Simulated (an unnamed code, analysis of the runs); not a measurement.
# Scatterers in a linear Ga-Se chain, part 4 of 5

Wanted: T(E), conductance and thermopower of the chain with each of a few defects.

unnamed code; DFT PBE, plane waves, PAW; relaxation of a chain's period (the session's first sound run).

So far, conductance of the junction (G₀): step 5 (transmission between the leads, spin collinear, start atoms) 0.316. Also conductance of the lead as this run defines it (G₀): step 3 (bands of the perfect wire) 1.000.

**7. Relaxation of the scattering region, spin none, start network**

This step: DFT PBE, plane waves, PAW; relaxation of a junction in a chain, ends held (unnamed code).

System of this step: linear Ga-Se chain, two Ga replaced by Tl, 2 periods apart. The cell holds 14 atoms: 5 Ga, 7 Se and 2 Tl. Its edges and angles: a = 7.500 Å, b = 7.500 Å, c = 34.204 Å, α = 90.0°, β = 90.0°, γ = 90.0°. Regions: held atoms, 12 atoms (4 Ga, 6 Se and 2 Tl); free atoms, 2 atoms (1 Ga and 1 Se). Vacuum lies along a and b. The structure's axis is c.

2 atoms at the defect are free to relax, while 12 are held, a defect atom among them, so that the ends still repeat as a lead.

input.yaml reads:

```yaml
crystal:
  lattice:
    - [7.5, 0.0, 0.0]
    - [0.0, 7.5, 0.0]
    - [0.0, 0.0, 34.2039827264]
  atoms:
    - { symbol: Ga, position: [0.5, 0.5, 0.0] }
    - { symbol: Se, position: [0.5, 0.5, 0.069699449] }
    - { symbol: Ga, position: [0.5, 0.5, 0.139398899] }
    - { symbol: Se, position: [0.5, 0.5, 0.209098348] }
    - { symbol: Tl, position: [0.5, 0.5, 0.284849725] }
    - { symbol: Se, position: [0.5, 0.5, 0.360601101] }
    - { symbol: Ga, position: [0.5, 0.5, 0.430300551] }
    - { symbol: Se, position: [0.5, 0.5, 0.5] }
    - { symbol: Tl, position: [0.5, 0.5, 0.575751376] }
    - { symbol: Se, position: [0.5, 0.5, 0.651502753] }
    - { symbol: Ga, position: [0.5, 0.5, 0.721202202] }
    - { symbol: Se, position: [0.5, 0.5, 0.790901652] }
    - { symbol: Ga, position: [0.5, 0.5, 0.860601101] }
    - { symbol: Se, position: [0.5, 0.5, 0.930300551] }
kpoints:
  mp_grid: { grid: [1, 1, 2] }
scf:
  occupations: { method: fermi_dirac, width: 0.05 }
hamiltonian:
  xc: pbe
relax:
  constraints: [{ sites: [0, 1, 2, 3, 4, 5, 8, 9, 10, 11, 12, 13] }]
  f_tol: 0.03
  max_steps: 40
```

Started as:

```
dft run input.yaml --threads 4 --pin off --max-ram 8192MiB --backend cpu --events-out ev --progress --plain --runs-dir out
```

Numbers of over 12 decimals in the logs are rounded to 6 here.

The program printed:

```text
[...]
Crystal: 14 atoms, lattice volume = 1923.974 Å³
Basis set: ecut = 420 eV, 37635 PW (Γ), exchange–correlation on 108×108×480 points (8 copies of the dense FFT grid, shifted against one another)
Bands: 122, of which v1, the nominal top of the filled ones, is band 102 counted from 1 (101 counted from 0)
Symmetry: 8 space group operations
k-points: 2
[...]
SCF iter   1: F=—  HF=-80084.395833 eV  |F-HF|=—  |Δ(HF+E_count)|=         —  Δρ=2.96e-3  dr2=3.78e-1  ethr=1.77e-3  ⟨swp⟩=6.0  Hψ=881  notcnv=0
[...]
SCF iter   8: F=-80084.281900 eV  HF=-80084.281899 eV  |F-HF|=9.84e-7  |Δ(HF+E_count)|=   2.08e-5  Δρ=9.78e-6  dr2=2.15e-6  ethr=6.11e-9  ⟨swp⟩=3.0  Hψ=744  notcnv=0
SCF 1 converged in 8 iterations: F = -80084.281900 eV  dr2 = 2.15e-6
[...]
relax step   1: F+E_penalty+E_count = -80084.28189969 eV  Δ(F+E_penalty+E_count) = +0.000e0 eV  max|allowed force component| = 1.254e0 eV/Å  Δτ_max = 0.0000 Å  (8 SCF iters, dr2 threshold 2.25e-5 eV, accepted)
[...]
SCF iter   7: F=-80084.405288 eV  HF=-80084.405300 eV  |F-HF|=1.28e-5  |Δ(HF+E_count)|=   6.04e-5  Δρ=3.55e-5  dr2=2.99e-5  ethr=4.84e-8  ⟨swp⟩=3.0  Hψ=723  notcnv=0
SCF 2 converged in 7 iterations: F = -80084.405288 eV  dr2 = 2.99e-5
relax step   2: F+E_penalty+E_count = -80084.40528757 eV  Δ(F+E_penalty+E_count) = -1.234e-1 eV  max|allowed force component| = 6.341e-1 eV/Å  Δτ_max = 0.1424 Å  (7 SCF iters, dr2 threshold 9.83e-5 eV, accepted)
SCF iter   1: F=—  HF=-80084.448075 eV  |F-HF|=—  |Δ(HF+E_count)|=         —  Δρ=1.03e-3  dr2=7.01e-2  ethr=2.43e-4  ⟨swp⟩=3.5  Hψ=490  notcnv=0  defer=27
[...]
SCF iter   8: F=-80084.432059 eV  HF=-80084.432059 eV  |F-HF|=2.09e-7  |Δ(HF+E_count)|=   2.42e-6  Δρ=1.13e-5  dr2=1.80e-6  ethr=1.24e-8  ⟨swp⟩=4.0  Hψ=658  notcnv=0
SCF 3 converged in 8 iterations: F = -80084.432059 eV  dr2 = 1.80e-6
relax step   3: F+E_penalty+E_count = -80084.43205924 eV  Δ(F+E_penalty+E_count) = -2.677e-2 eV  max|allowed force component| = 3.241e-1 eV/Å  Δτ_max = 0.1076 Å  (8 SCF iters, dr2 threshold 2.51e-5 eV, accepted)
[...]
relax step   4: F+E_penalty+E_count = -80084.43424782 eV  Δ(F+E_penalty+E_count) = -2.189e-3 eV  max|allowed force component| = 6.615e-2 eV/Å  Δτ_max = 0.0143 Å  (5 SCF iters, dr2 threshold 2.69e-5 eV, accepted)
SCF iter   1: F=—  HF=-80084.434715 eV  |F-HF|=—  |Δ(HF+E_count)|=         —  Δρ=3.13e-5  dr2=3.75e-5  ethr=5.34e-7  ⟨swp⟩=2.0  Hψ=429  notcnv=0  defer=27
[...]
SCF iter   7: F=-80084.434352 eV  HF=-80084.434352 eV  |F-HF|=1.63e-9  |Δ(HF+E_count)|=   9.90e-9  Δρ=8.34e-7  dr2=6.50e-9  ethr=4.93e-11  ⟨swp⟩=3.0  Hψ=647  notcnv=0
SCF 5 converged in 7 iterations: F = -80084.434352 eV  dr2 = 6.50e-9
relax step   5: F+E_penalty+E_count = -80084.43435162 eV  Δ(F+E_penalty+E_count) = -1.038e-4 eV  max|allowed force component| = 1.224e-3 eV/Å  Δτ_max = 0.0035 Å  (7 SCF iters, accepted)
SCF converged after 7 iterations
Free energy (F): -80084.434352 eV
[...]
Internal energy: -80084.430744 eV  (E = F + TS)
E sigma→0 (E₀):  -80084.432548 eV
Entropy (-TS):   -0.003607 eV (-0.258 meV/atom)
Fermi energy:    -2.695098 eV
[...]
--- Forces (eV/Å), atoms counted from 1 ---
  atom   1  Ga     0.00000000     0.00000000    -0.03179961
  atom   2  Se     0.00000000     0.00000000     0.22233386
  atom   3  Ga    -0.00000000     0.00000000     0.38886366
  atom   4  Se     0.00000000     0.00000000    -1.38315333
  atom   5  Tl     0.00000000     0.00000000    -0.10222184
  atom   6  Se     0.00000000     0.00000000     0.90845656
  atom   7  Ga     0.00000000     0.00000000     0.00060944
  atom   8  Se     0.00000000     0.00000000    -0.00122370
  atom   9  Tl     0.00000000     0.00000000    -0.85448382
  atom  10  Se    -0.00000000     0.00000000     1.46517390
  atom  11  Ga     0.00000000     0.00000000    -0.40546599
  atom  12  Se     0.00000000     0.00000000    -0.29044358
  atom  13  Ga     0.00000000     0.00000000     0.06926004
  atom  14  Se     0.00000000     0.00000000     0.01405814
  max |Σ_I F_I| component: 3.63e-5 eV/Å
--- Relaxed structure (5 steps of the walk, 5 accepted, 0 SCFs on fresh bases) ---
  F+E_penalty+E_count = -80084.43435162 eV   max|allowed force component| = 1.224e-3 eV/Å
  atoms:
    - { symbol: Ga, position: [0.5, 0.5, 7.142857139097458e-11] }
    - { symbol: Se, position: [0.5, 0.5, 0.069699] }
    - { symbol: Ga, position: [0.5, 0.5, 0.139399] }
    - { symbol: Se, position: [0.5, 0.5, 0.209098] }
    - { symbol: Tl, position: [0.5, 0.5, 0.284850] }
    - { symbol: Se, position: [0.5, 0.5, 0.360601] }
    - { symbol: Ga, position: [0.5, 0.5, 0.427289] }
    - { symbol: Se, position: [0.5, 0.5, 0.492861] }
    - { symbol: Tl, position: [0.5, 0.5, 0.575751] }
    - { symbol: Se, position: [0.5, 0.5, 0.651503] }
    - { symbol: Ga, position: [0.5, 0.5, 0.721202] }
    - { symbol: Se, position: [0.5, 0.5, 0.790902] }
    - { symbol: Ga, position: [0.5, 0.5, 0.860601] }
    - { symbol: Se, position: [0.5, 0.5, 0.930301] }
```

The job ended after 22 s (4 threads of Intel Xeon Platinum 8375C at 2.90GHz (Ice Lake), shared host; peak memory 2.7 GiB).

Relaxation path:

```tsv
step	energy less that of the first step (eV)	largest force component (eV/Å)
1	0.0000	1.2539
2	-0.1234	0.6341
3	-0.1502	0.3241
4	-0.1523	0.0662
5	-0.1525	0.0012
```

The atoms that moved most (Å):

```tsv
atom	dx	dy	dz	length
Se8	0.000	0.000	-0.244	0.244
Ga7	0.000	0.000	-0.103	0.103
```

Numbers from this step:

```yaml
energy_at_zero_smearing: -80084.4325 eV
```

The largest force component on a free atom ends at 0.001 eV/Å, under the limit of 0.03. The first Tl ends nearest to Se at 2.59 Å and Se at 2.59 Å.

**8. Transmission, spin none, start network**

This step: DFT PBE, plane waves, PAW; transmission of a junction in a chain (unnamed code).

The transmission is computed for this geometry, without spin, unlike the transmission run before.

input.yaml reads:

```yaml
crystal:
  lattice:
    - [7.5, 0.0, 0.0]
    - [0.0, 7.5, 0.0]
    - [0.0, 0.0, 34.2039827264]
  atoms:
    - { symbol: Ga, position: [0.5, 0.5, 1.0e-10] }
    - { symbol: Se, position: [0.5, 0.5, 0.0696994491] }
    - { symbol: Ga, position: [0.5, 0.5, 0.1393988991] }
    - { symbol: Se, position: [0.5, 0.5, 0.2090983481] }
    - { symbol: Tl, position: [0.5, 0.5, 0.2848497251] }
    - { symbol: Se, position: [0.5, 0.5, 0.3606011011] }
    - { symbol: Ga, position: [0.5, 0.5, 0.4272893806] }
    - { symbol: Se, position: [0.5, 0.5, 0.4928611823] }
    - { symbol: Tl, position: [0.5, 0.5, 0.5757513761] }
    - { symbol: Se, position: [0.5, 0.5, 0.6515027531] }
    - { symbol: Ga, position: [0.5, 0.5, 0.7212022021] }
    - { symbol: Se, position: [0.5, 0.5, 0.7909016521] }
    - { symbol: Ga, position: [0.5, 0.5, 0.8606011011] }
    - { symbol: Se, position: [0.5, 0.5, 0.9303005506] }
kpoints:
  mp_grid: { grid: [1, 1, 4] }
scf:
  occupations: { method: fermi_dirac, width: 0.05 }
hamiltonian:
  xc: pbe
output:
  transmission:
    e_range: [-2, 2]
    de: 0.035
    kmesh: [1, 1]
    reduced_basis: true
    leads: [[12, 0]]
  dos: { projected: true, e_range: [-4, 3] }
  write_potential: true
  write_density: true
  volumetric_format: npy
```

The program printed:

```text
[...]
Crystal: 14 atoms, lattice volume = 1923.974 Å³
Basis set: ecut = 420 eV, 37635 PW (Γ)
Bands: 122, of which v1, the nominal top of the filled ones, is band 102 counted from 1 (101 counted from 0)
Symmetry: 8 space group operations
[...]
k-points: 3 of 4 (time reversal used)
[...]
SCF iter   1: F=—  HF=-80084.467596 eV  |F-HF|=—  |Δ(HF+E_count)|=         —  Δρ=2.82e-3  dr2=3.29e-1  ethr=1.77e-3  ⟨swp⟩=6.0  Hψ=1345  notcnv=0  defer=3
[...]
SCF iter  11: F=-80084.368736 eV  HF=-80084.368736 eV  |F-HF|=2.07e-8  |Δ(HF+E_count)|=   1.99e-8  Δρ=6.68e-7  dr2=2.80e-8  ethr=4.93e-11  ⟨swp⟩=9.7  Hψ=1185  notcnv=0
SCF 1 converged in 11 iterations: F = -80084.368736 eV  dr2 = 2.80e-8
[...]
transmission: 43 of 258 steps passed
transmission: 86 of 258 steps passed
[...]
transmission: 258 of 258 steps passed
[...]
SCF converged after 11 iterations
Free energy (F): -80084.368736 eV
[...]
Internal energy: -80084.332287 eV  (E = F + TS)
E sigma→0 (E₀):  -80084.350511 eV
Entropy (-TS):   -0.036449 eV (-2.604 meV/atom)
Fermi energy:    -2.697013 eV
[...]
--- Band table (eV) ---
  k-point 0: bands = [... 98 lower, -3.6107, -3.4146, -3.4146, -2.4381, -1.7753, -0.6831, -0.6831, -0.5231, ... 16 higher]
  k-point 1: bands = [... 98 lower, -3.6268, -3.4120, -3.4120, -2.6971, -1.4944, -0.7036, -0.7036, -0.4663, ... 16 higher]
  k-point 2: bands = [... 98 lower, -3.6011, -3.4096, -3.4096, -2.9521, -1.1681, -0.7421, -0.7186, -0.7186, ... 16 higher]
--- Transmission ---
  basis      : 497 plane waves across, 43 finite elements along
  points     : 1, standing for a mesh of 1 x 1
[...]
filled         : 28.8 meV under the level at which it is neutral
    channels       : 1.000000e0 a spin
[...]
junction   : crystal 0 to crystal 0, -1.89 to 27.55 Å
    transmission   : 3.740696e-1 a spin
    error estimate : 5.197274e-5 a spin from the reduction of the transverse basis, at the most 7.092687e-4 at -0.950000 eV
    conductance    : 5.1564e13 S/m² at 300 K (5.1566e13 on every other energy)
[...]
resistance     : 1.2134e-2 Ω µm² beyond half of each lead's own
```

Run time: 41 s. Hardware: 4 threads; peak memory 3 GiB.

This step gave:

```yaml
energy_at_zero_smearing: -80084.3505 eV
transmission_at_the_energy_nearest_the_fermi_level_one_spin: 0.3741
step_of_the_lead_s_hamiltonian: 26.4 meV
conductance_of_the_junction: 0.3743 G₀
```

The transmission, one spin by energy, zero at the Fermi level:

```tsv
energy (eV)	transmission, one spin
-2.000	0.888
-1.790	0.804
-1.615	0.717
-1.405	0.774
-1.335	1.54
-1.195	0.838
-0.985	1.84
-0.810	0.437
-0.600	0.405
-0.390	0.385
-0.215	0.376
-0.005	0.374
0.205	0.381
0.415	0.395
0.590	0.414
0.800	0.444
1.010	0.482
1.185	0.520
1.395	0.573
1.605	0.631
1.815	0.692
```

Table of open channels of the lead, one spin by energy, zero at the Fermi level:

```tsv
energy (eV)	open channels of the lead, one spin
-2.00	1
-1.90	1
-1.79	1
-1.69	1
-1.58	3
-1.48	3
-1.37	3
-1.23	3
-1.12	3
-1.02	3
-0.92	1
-0.81	1
-0.70	1
-0.60	1
-0.49	1
-0.39	1
-0.28	1
-0.18	1
-0.07	1
-0.01	1
0.07	1
0.17	1
0.28	1
0.38	1
0.48	1
0.59	1
0.69	1
0.80	1
0.91	1
1.01	1
1.11	1
1.22	1
1.36	1
1.47	1
1.57	1
1.68	1
1.78	1
1.89	3
1.99	3
```

Projected DOS an atom over height of the atomic layer and energy from the Fermi level. Layers: Ga Se Ga Se Tl Se Ga Se Tl Se Ga Se Ga Se (hydrogen named only where alone); broadened by a Gaussian of 0.15 eV, since few k-points sample the long cell.

Ten even steps from '_' (0.01 states/eV) to '@' (5.35 states/eV), each cell a mean:
```
____________________________
____________________________
____________________________
____________________________
____________________________
____________________________
____________________________
____________________________
______::__==__##__..________
__==__%%__==__%%__**__==__==
..**..%%..++::==..@@..**..##
::%%::==..%%::--__++::##..**
..++....__::______....**::++
______________________..__..
____________________________
____________________________
____________________________
____________________________
____________________________
____________________________
____________________________
____________________________
```
Columns: height of the atomic layer (Å) from 3.4e-9 to 31.8 (not evenly spaced); rows upwards: energy from the Fermi level (eV) from -3.98 to 1.47.

The conductance is 0.374 G₀, with 1 channel a spin open in the lead. The lead's Hamiltonian steps by 26.4 meV, which the program calls too much for a lead.

**9. Landauer integrals**

This step: Landauer integrals over the computed T(E), interpolated linearly between its energies (analysis of the runs above).

This step gave:

| Quantity | Value |
| --- | --- |
| conductance at 300 K, interpolated from T(E) | 0.3744 G₀ |
| thermopower at 300 K | -0.2349 μV/K |
| Lorenz number over L0 | 1.001 |

T(E) held rigid; rough near sharp steps of T(E). Conductance at 300 K against shift of the leads' level:

shift of the leads' level (eV), conductance at 300 K (G₀) and a bar from the least value:
```
    -1.65       0.73 ###########
    -1.55       0.69 ##########
    -1.45       0.75 ############
    -1.40       0.97 ###################
    -1.30       1.12 #######################
    -1.20       0.88 ################
    -1.10       1.10 ######################
    -1.05       1.34 ##############################
    -0.95       1.21 ##########################
    -0.85       0.49 ####
    -0.75       0.43 ##
    -0.65       0.41 #
    -0.60       0.41 #
    -0.50       0.39 #
    -0.40       0.39 
    -0.30       0.38 
    -0.20       0.38 
    -0.15       0.37 
    -0.05       0.37 
     0.05       0.38 
     0.15       0.38 
     0.20       0.38 
     0.30       0.39 
     0.40       0.39 #
     0.50       0.40 #
     0.60       0.42 #
     0.65       0.42 #
     0.75       0.44 ##
     0.85       0.45 ##
     0.95       0.47 ###
     1.05       0.49 ####
     1.10       0.50 ####
     1.20       0.52 #####
     1.30       0.55 #####
     1.40       0.57 ######
     1.45       0.59 #######
     1.55       0.62 #######
     1.65       0.64 ########
```

T(E) held rigid; rough near sharp steps of T(E). Thermopower at 300 K against shift of the leads' level:

```tsv
shift of the leads' level (eV)	thermopower at 300 K (μV/K)
-1.65	4.83
-1.55	2.26
-1.40	-37.2
-1.30	20.1
-1.20	-0.339
-1.10	-26.5
-0.95	51.5
-0.85	36.2
-0.75	4.46
-0.65	2.47
-0.50	1.79
-0.40	1.36
-0.30	0.947
-0.15	0.343
-0.05	-0.0455
0.05	-0.421
0.15	-0.782
0.30	-1.29
0.40	-1.61
0.50	-1.91
0.65	-2.32
0.75	-2.57
0.85	-2.79
0.95	-2.97
1.10	-3.20
1.20	-3.30
1.30	-3.37
1.40	-3.39
1.55	-3.35
1.65	-3.28
```

The two levels move by half the bias each and T(E) is held rigid. Table of current from the zero-bias T(E) by bias:

```tsv
bias (V)	current from the zero-bias T(E) (μA)
0.000	0
0.100	2.90
0.200	5.81
0.300	8.72
0.400	11.6
0.500	14.6
0.600	17.5
0.700	20.5
0.800	23.5
0.900	26.6
1.000	29.6
1.100	32.7
1.200	35.9
1.300	39.1
1.400	42.4
1.500	45.7
1.600	49.1
1.700	52.6
1.800	56.6
1.900	62.0
2.000	69.3
```

The thermopower is -0.235 μV/K. The Lorenz ratio is 1.00, where the Wiedemann-Franz law gives 1. Moving the level by up to 0.1 eV either way gives -0.60 to 0.15 μV/K.

(Continued in part 5 of 5.)

[Logs are printed without paths, hosts, clocks, repeated set-up lines and the standing remarks that a program may print on its own settings, such as how far it seeks lower states.]

[Hosts, paths, dates, database ids (printed as entryN), source tags and the programs' standing remarks are cut or masked in the printed files.]
